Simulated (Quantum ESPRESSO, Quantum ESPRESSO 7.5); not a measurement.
## 1T-TiTe2, 1 layer: k-mesh convergence

Wanted: the cheapest sound input for 1T-TiTe2, 1 layer, from a series that sets result against time.

Main program and level: Quantum ESPRESSO 7.5; plane-wave DFT, PBE, GBRV ultrasoft pseudopotentials.

### Step 1. The starting structure

The cell holds 3 atoms: 2 Te and 1 Ti. Cell: a = 3.750 Å, b = 3.750 Å, c = 20.676 Å, α = 90.0°, β = 90.0°, γ = 120.0°. It derives from TiTe2. Vacuum lies along c.

### Step 2. Ground state: 20×20×1 points

The first run is the reference of the series.

Contents of c0.in:

```
&control
  prefix = 'c0'
  outdir = './out'
  pseudo_dir = './pseudo'
  calculation = 'scf'
  tprnfor = .true.
/
&system
  ibrav = 0
  nat = 3
  ntyp = 2
  ecutwfc = 40
  ecutrho = 200
  occupations = 'smearing'
  smearing = 'fd'
  degauss = 0.004
  assume_isolated = 'esm'
  esm_bc = 'bc1'
/
&electrons
  conv_thr = 1e-07
  mixing_beta = 0.4
  electron_maxstep = 120
  mixing_mode = 'local-TF'
/
ATOMIC_SPECIES
  Te  127.6000  te_pbe_v1.uspp.F.UPF
  Ti  47.8670  ti_pbe_v1.4.uspp.F.UPF
CELL_PARAMETERS angstrom
  3.75000000000000 0.00000000000000 0.00000000000000
  -1.87500000000000 3.24759526419164 0.00000000000000
  0.00000000000000 0.00000000000000 20.67592165313680
ATOMIC_POSITIONS crystal
  Te  0.666666666667 0.333333333333 -0.088893779799
  Ti  0.000000000000 0.000000000000 0.000000000000
  Te  0.333333333333 0.666666666667 0.088893779799
K_POINTS automatic
  20 20 1 0 0 0
```

Run with:

```
> OMP_NUM_THREADS=1 mpirun -n 4 pw.x -nk 4 -in c0.in > c0.out
```

The log of the run:

```text
Program PWSCF v.7.5 starts
[citation notice left out]

     Parallel version (MPI & OpenMP), running on       4 processor cores
     Number of MPI processes:                 4
     Threads/MPI process:                     1

     MPI processes distributed on     1 nodes
[...]
Current dimensions of program PWSCF are:
     Max number of different atomic species (ntypx) = 10
     Max number of k-points (npk) =  40000
     Max angular momentum in pseudopotentials (lmaxx) =  4
     Message from routine setup:
     using ibrav=0 with symmetry is DISCOURAGED, use correct ibrav instead

     K-points division:     npool     =       4
     Subspace diagonalization in iterative solution of the eigenvalue problem:
     a serial algorithm will be used

     G-vector sticks info
     --------------------
     sticks:   dense  smooth     PW     G-vecs:    dense   smooth      PW
     Sum         685     559    163                80995    58147    9451

     Using Slab Decomposition

     bravais-lattice index     =            0
     lattice parameter (alat)  =       7.0865  a.u.
     unit-cell volume          =    1699.2397 (a.u.)^3
     number of atoms/cell      =            3
     number of atomic types    =            2
     number of electrons       =        24.00
     number of Kohn-Sham states=           16
     kinetic-energy cutoff     =      40.0000  Ry
     charge density cutoff     =     200.0000  Ry
     scf convergence threshold =      1.0E-07
     mixing beta               =       0.4000
     number of iterations used =            8  local-TF  mixing
     Exchange-correlation=  SLA  PW   PBX  PBC
                           (   1   4   3   4   0   0   0)

     Effective Screening Medium Method
     =================================
     Boundary Conditions: Vacuum-Slab-Vacuum
     total charge in unit cell        =   0.0000
     grid points for fit at edges     =        4

     celldm(1)=   7.086473  celldm(2)=   0.000000  celldm(3)=   0.000000
     celldm(4)=   0.000000  celldm(5)=   0.000000  celldm(6)=   0.000000

     crystal axes: (cart. coord. in units of alat)
               a(1) = (   1.000000   0.000000   0.000000 )
               a(2) = (  -0.500000   0.866025   0.000000 )
               a(3) = (   0.000000   0.000000   5.513579 )

     reciprocal axes: (cart. coord. in units 2 pi/alat)
               b(1) = (  1.000000  0.577350 -0.000000 )
               b(2) = (  0.000000  1.154701  0.000000 )
               b(3) = (  0.000000 -0.000000  0.181370 )

     PseudoPot. # 1 for Te read from file:
     ./pseudo/te_pbe_v1.uspp.F.UPF
     Pseudo is Ultrasoft + core correction, Zval =  6.0
     Generated by new atomic code, or converted to UPF format
     Using radial grid of  891 points,  5 beta functions with:
                l(1) =   0
                l(2) =   0
                l(3) =   1
                l(4) =   1
                l(5) =   2
     Q(r) pseudized with  6 coefficients,  rinner =    1.800   1.800   1.800
                                                       1.800   1.800

     PseudoPot. # 2 for Ti read from file:
     ./pseudo/ti_pbe_v1.4.uspp.F.UPF
     Pseudo is Ultrasoft + core correction, Zval = 12.0
     Generated by new atomic code, or converted to UPF format
     Using radial grid of  851 points,  6 beta functions with:
                l(1) =   0
                l(2) =   0
                l(3) =   1
                l(4) =   1
                l(5) =   2
                l(6) =   2
     Q(r) pseudized with  6 coefficients,  rinner =    1.000   1.000   1.000
                                                       1.000   1.000

     atomic species   valence    mass     pseudopotential
     Te                6.00   127.60000     Te( 1.00)
     Ti               12.00    47.86700     Ti( 1.00)

     12 Sym. Ops., with inversion, found

   Cartesian axes

     site n.     atom                  positions (alat units)
         1        Te     tau(   1) = (   0.5000000   0.2886751  -0.4901229  )
         2        Ti     tau(   2) = (   0.0000000   0.0000000   0.0000000  )
         3        Te     tau(   3) = (  -0.0000000   0.5773503   0.4901229  )

     number of k points=    44  Fermi-Dirac smearing, width (Ry)=  0.0040
                       cart. coord. in units 2pi/alat
        k(    1) = (   0.0000000   0.0000000   0.0000000), wk =   0.0050000
        k(    2) = (   0.0000000   0.0577350   0.0000000), wk =   0.0300000
        k(    3) = (   0.0000000   0.1154701   0.0000000), wk =   0.0300000
        k(    4) = (   0.0000000   0.1732051   0.0000000), wk =   0.0300000
        k(    5) = (   0.0000000   0.2309401   0.0000000), wk =   0.0300000
        k(    6) = (   0.0000000   0.2886751   0.0000000), wk =   0.0300000
        k(    7) = (   0.0000000   0.3464102   0.0000000), wk =   0.0300000
        k(    8) = (   0.0000000   0.4041452   0.0000000), wk =   0.0300000
        k(    9) = (   0.0000000   0.4618802   0.0000000), wk =   0.0300000
        k(   10) = (   0.0000000   0.5196152   0.0000000), wk =   0.0300000
[...]
k(   44) = (   0.3000000   0.5773503   0.0000000), wk =   0.0300000

     Dense  grid:    80995 G-vectors     FFT dimensions: (  32,  32, 180)

     Smooth grid:    58147 G-vectors     FFT dimensions: (  30,  30, 160)

     Estimated max dynamical RAM per process >     136.37 MB

     Estimated total dynamical RAM >     486.16 MB

     Initial potential from superposition of free atoms

     starting charge      22.9995, renormalised to      24.0000

     negative rho (up, down):  4.409E-03 0.000E+00
     Starting wfcs are   18 randomized atomic wfcs

     total cpu time spent up to now is        5.1 secs

     per-process dynamical memory:    71.0 Mb

     Self-consistent Calculation

     iteration #  1     ecut=    40.00 Ry     beta= 0.40
     Davidson diagonalization with overlap
     ethr =  1.00E-02,  avg # of iterations =  2.0

     negative rho (up, down):  3.065E-03 0.000E+00

     total cpu time spent up to now is        8.7 secs

     total energy              =    -172.23454679 Ry
     estimated scf accuracy    <       0.60374333 Ry

     iteration #  2     ecut=    40.00 Ry     beta= 0.40
[...]
negative rho (up, down):  2.458E-03 0.000E+00

[...]
total energy              =    -172.39853221 Ry
     estimated scf accuracy    <       0.15855421 Ry

     iteration #  3     ecut=    40.00 Ry     beta= 0.40
[...]
negative rho (up, down):  6.339E-03 0.000E+00

[...]
total energy              =    -172.54618136 Ry
     estimated scf accuracy    <       0.27889654 Ry

     iteration #  4     ecut=    40.00 Ry     beta= 0.40
[...]
negative rho (up, down):  1.606E-03 0.000E+00

[...]
total energy              =    -172.37138662 Ry
     estimated scf accuracy    <       0.49512654 Ry

     iteration #  5     ecut=    40.00 Ry     beta= 0.40
[...]
negative rho (up, down):  1.601E-03 0.000E+00

[...]
total energy              =    -172.39146923 Ry
     estimated scf accuracy    <       0.13695784 Ry

     iteration #  6     ecut=    40.00 Ry     beta= 0.40
[...]
negative rho (up, down):  1.609E-03 0.000E+00

[...]
total energy              =    -172.40222521 Ry
     estimated scf accuracy    <       0.11645069 Ry

     iteration #  7     ecut=    40.00 Ry     beta= 0.40
[...]
negative rho (up, down):  1.604E-03 0.000E+00

[...]
total energy              =    -172.37921333 Ry
     estimated scf accuracy    <       0.11694254 Ry

     iteration #  8     ecut=    40.00 Ry     beta= 0.40
[...]
negative rho (up, down):  1.586E-03 0.000E+00

[...]
total energy              =    -172.37980148 Ry
     estimated scf accuracy    <       0.05253934 Ry

     iteration #  9     ecut=    40.00 Ry     beta= 0.40
[...]
negative rho (up, down):  1.567E-03 0.000E+00

[...]
total energy              =    -172.38664901 Ry
     estimated scf accuracy    <       0.02297456 Ry

     iteration # 10     ecut=    40.00 Ry     beta= 0.40
[...]
negative rho (up, down):  3.737E-03 0.000E+00

[...]
total energy              =    -172.39873241 Ry
     estimated scf accuracy    <       0.01017420 Ry

     iteration # 11     ecut=    40.00 Ry     beta= 0.40
[...]
negative rho (up, down):  3.509E-03 0.000E+00

[...]
total energy              =    -172.39541569 Ry
     estimated scf accuracy    <       0.01817424 Ry

     iteration # 12     ecut=    40.00 Ry     beta= 0.40
[...]
negative rho (up, down):  3.612E-03 0.000E+00

[...]
total energy              =    -172.39512104 Ry
     estimated scf accuracy    <       0.00484213 Ry

     iteration # 13     ecut=    40.00 Ry     beta= 0.40
[...]
negative rho (up, down):  5.689E-03 0.000E+00

[...]
total energy              =    -172.40395209 Ry
     estimated scf accuracy    <       0.01236036 Ry

     iteration # 14     ecut=    40.00 Ry     beta= 0.40
[...]
negative rho (up, down):  3.966E-03 0.000E+00

[...]
total energy              =    -172.39563778 Ry
     estimated scf accuracy    <       0.01822126 Ry

[...]
iteration # 31     ecut=    40.00 Ry     beta= 0.40
[...]
negative rho (up, down):  4.160E-03 0.000E+00

[...]
total energy              =    -172.39678670 Ry
     estimated scf accuracy    <       0.00004014 Ry

     iteration # 32     ecut=    40.00 Ry     beta= 0.40
[...]
negative rho (up, down):  4.181E-03 0.000E+00

[...]
total energy              =    -172.39669430 Ry
     estimated scf accuracy    <       0.00027164 Ry

     iteration # 33     ecut=    40.00 Ry     beta= 0.40
[...]
negative rho (up, down):  4.172E-03 0.000E+00

[...]
total energy              =    -172.39674481 Ry
     estimated scf accuracy    <       0.00000799 Ry

     iteration # 34     ecut=    40.00 Ry     beta= 0.40
[...]
negative rho (up, down):  4.152E-03 0.000E+00

[...]
total energy              =    -172.39675245 Ry
     estimated scf accuracy    <       0.00000436 Ry

     iteration # 35     ecut=    40.00 Ry     beta= 0.40
[...]
negative rho (up, down):  4.141E-03 0.000E+00

[...]
total energy              =    -172.39674971 Ry
     estimated scf accuracy    <       0.00000423 Ry

     iteration # 36     ecut=    40.00 Ry     beta= 0.40
[...]
negative rho (up, down):  4.130E-03 0.000E+00

[...]
total energy              =    -172.39674656 Ry
     estimated scf accuracy    <       0.00000336 Ry

     iteration # 37     ecut=    40.00 Ry     beta= 0.40
[...]
negative rho (up, down):  4.130E-03 0.000E+00

[...]
total energy              =    -172.39674535 Ry
     estimated scf accuracy    <       0.00000094 Ry

     iteration # 38     ecut=    40.00 Ry     beta= 0.40
[...]
negative rho (up, down):  4.133E-03 0.000E+00

[...]
End of self-consistent calculation

          k = 0.0000 0.0000 0.0000 (  7225 PWs)   bands (ev):

   -62.3550 -38.5900 -38.5900 -38.5436 -16.6490 -16.0052  -8.9790  -6.4302
    -5.9643  -5.9643  -4.3980  -4.2947  -4.2947  -3.5774  -3.5773  -1.6682

          k = 0.0000 0.0577 0.0000 (  7215 PWs)   bands (ev):

   -62.3549 -38.5909 -38.5902 -38.5434 -16.6220 -15.9856  -8.9474  -6.5134
    -5.9617  -5.9239  -4.4997  -4.3780  -4.3554  -3.6168  -3.5233  -1.8480

          k = 0.0000 0.1155 0.0000 (  7233 PWs)   bands (ev):

   -62.3547 -38.5938 -38.5909 -38.5428 -16.5418 -15.9278  -8.8538  -6.7078
    -5.9568  -5.8658  -4.9484  -4.5629  -4.3862  -3.6534  -3.4254  -2.2286

          k = 0.0000 0.1732 0.0000 (  7231 PWs)   bands (ev):

   -62.3543 -38.5983 -38.5920 -38.5419 -16.4114 -15.8346  -8.7026  -6.9630
    -5.9579  -5.8776  -5.5810  -4.7684  -4.4308  -3.6446  -3.3595  -2.5798

          k = 0.0000 0.2309 0.0000 (  7236 PWs)   bands (ev):

   -62.3539 -38.6039 -38.5933 -38.5407 -16.2362 -15.7114  -8.5027  -7.2653
    -6.3710  -5.9777  -5.8716  -4.9505  -4.5154  -3.6144  -3.3516  -2.7580

          k = 0.0000 0.2887 0.0000 (  7252 PWs)   bands (ev):

   -62.3535 -38.6101 -38.5948 -38.5394 -16.0249 -15.5662  -8.2776  -7.6124
    -7.0553  -6.0269  -6.0086  -5.0860  -4.6317  -3.5672  -3.3908  -2.7331

[...]
the Fermi energy is    -4.7507 ev

!    total energy              =    -172.39674408 Ry
     estimated scf accuracy    <       0.00000008 Ry
     smearing contrib. (-TS)   =      -0.00120432 Ry
     internal energy E=F+TS    =    -172.39553975 Ry

     The total energy is F=E-TS. E is the sum of the following terms:
     one-electron contribution =     452.55160526 Ry
     hartree contribution      =    -229.64122423 Ry
     xc contribution           =     -46.84015529 Ry
     ewald contribution        =    -348.46576550 Ry

     convergence has been achieved in  38 iterations

     negative rho (up, down):  4.133E-03 0.000E+00

     Forces acting on atoms (cartesian axes, Ry/au):

     atom    1 type  1   force =     0.00000000    0.00000000    0.02833525
     atom    2 type  2   force =     0.00000000    0.00000000    0.00000000
     atom    3 type  1   force =    -0.00000000   -0.00000000   -0.02833525

     Total force =     0.040072     Total SCF correction =     0.000286

[...]
=------------------------------------------------------------------------------=
   JOB DONE.
=------------------------------------------------------------------------------=
[...]
```

Elapsed: 2.5 min, on 4 MPI ranks of AMD EPYC 7R43, shared host; peak memory 0.74 GiB; 9.8 min of CPU time.

This step gave:

- free energy: -2345.5772 eV
- energy at zero smearing: -2345.5690 eV
- Fermi energy: -4.751 eV
- valence top, on the run's zero: -4.295 eV
- conduction bottom, on the run's zero: -4.955 eV
- vacuum line at the lower end of the cell, over the Fermi level: 4.751 eV
- vacuum line at the upper end of the cell, over the Fermi level: 4.751 eV

Electrostatic potential energy of an electron; zero at the Fermi level. Table of potential energy, planar mean by z:

z (Å), potential energy, planar mean (eV) and a bar from the least value:
```
    -10.0        4.8 ################
     -9.5        4.8 ################
     -9.0        4.8 ################
     -8.5        4.8 ################
     -8.0        4.8 ################
     -7.5        4.8 ################
     -7.0        4.8 ################
     -6.5        4.8 ################
     -6.0        4.8 ################
     -5.5        4.7 ################
     -5.0        4.7 ################
     -4.5        4.7 ################
     -4.0        4.6 ################
     -3.5        4.2 ################
     -3.0        2.5 ##############
     -2.5        5.1 #################
     -2.0       18.6 ##############################
     -1.5       14.5 ##########################
     -1.0       -0.6 ###########
     -0.5       -5.8 ######
      0.0      -11.5 
      0.5       -5.8 ######
      1.0       -0.6 ###########
      1.5       14.5 ##########################
      2.0       18.6 ##############################
      2.5        5.1 #################
      3.0        2.5 ##############
      3.5        4.2 ################
      4.0        4.6 ################
      4.5        4.7 ################
      5.0        4.7 ################
      5.5        4.7 ################
      6.0        4.8 ################
      6.5        4.8 ################
      7.0        4.8 ################
      7.5        4.8 ################
      8.0        4.8 ################
      8.5        4.8 ################
      9.0        4.8 ################
      9.5        4.8 ################
     10.0        4.8 ################
```

The program's own clock; routines nest. Time by routine:

| routine | wall time (s) | calls |
| --- | --- | --- |
| PWSCF | 146.3 | 1 |
| electrons | 140.6 | 1 |
| c_bands | 89.65 | 38 |
| cegterg | 64.67 | 418 |
| h_psi | 52.17 | 1999 |
| fftw | 47.19 | 43350 |
| vloc_psi | 45.76 | 1999 |
| sum_band | 21.67 | 38 |
| mix_rho | 17.28 | 38 |
| ffts | 9.23 | 4628 |
| newd | 8.09 | 39 |
| calbec | 4.49 | 2461 |
| init_run | 4.24 | 1 |
| v_of_rho | 3.95 | 39 |

By band count these two levels touch or overlap: there is no gap, and they are no band edges.

The vacuum levels are read from the outermost 0.7 Å of the cell on either side.

The run needed 38 iterations to bring the estimated error under 1e-07 Ry; the largest force on any atom, held or free, is 0.73 eV/Å.

Inside the slab this potential holds the local part of the pseudopotentials, which can be repulsive at the nuclei; only its value in the vacuum has a meaning of its own.

(Part 1 of 3 ends here.)

[Logs are printed without paths, hosts, clocks, repeated set-up lines and the standing remarks that a program may print on its own settings, such as how far it seeks lower states.]

[Hosts, paths, dates, database ids (printed as entryN), source tags and the programs' standing remarks are cut or masked in the printed files.]

[Maps of the electrostatic potential energy from the unnamed code leave out the sawtooth potential of an applied field or a dipole correction, so their vacuum need not be flat; planar profiles and work functions include it.]
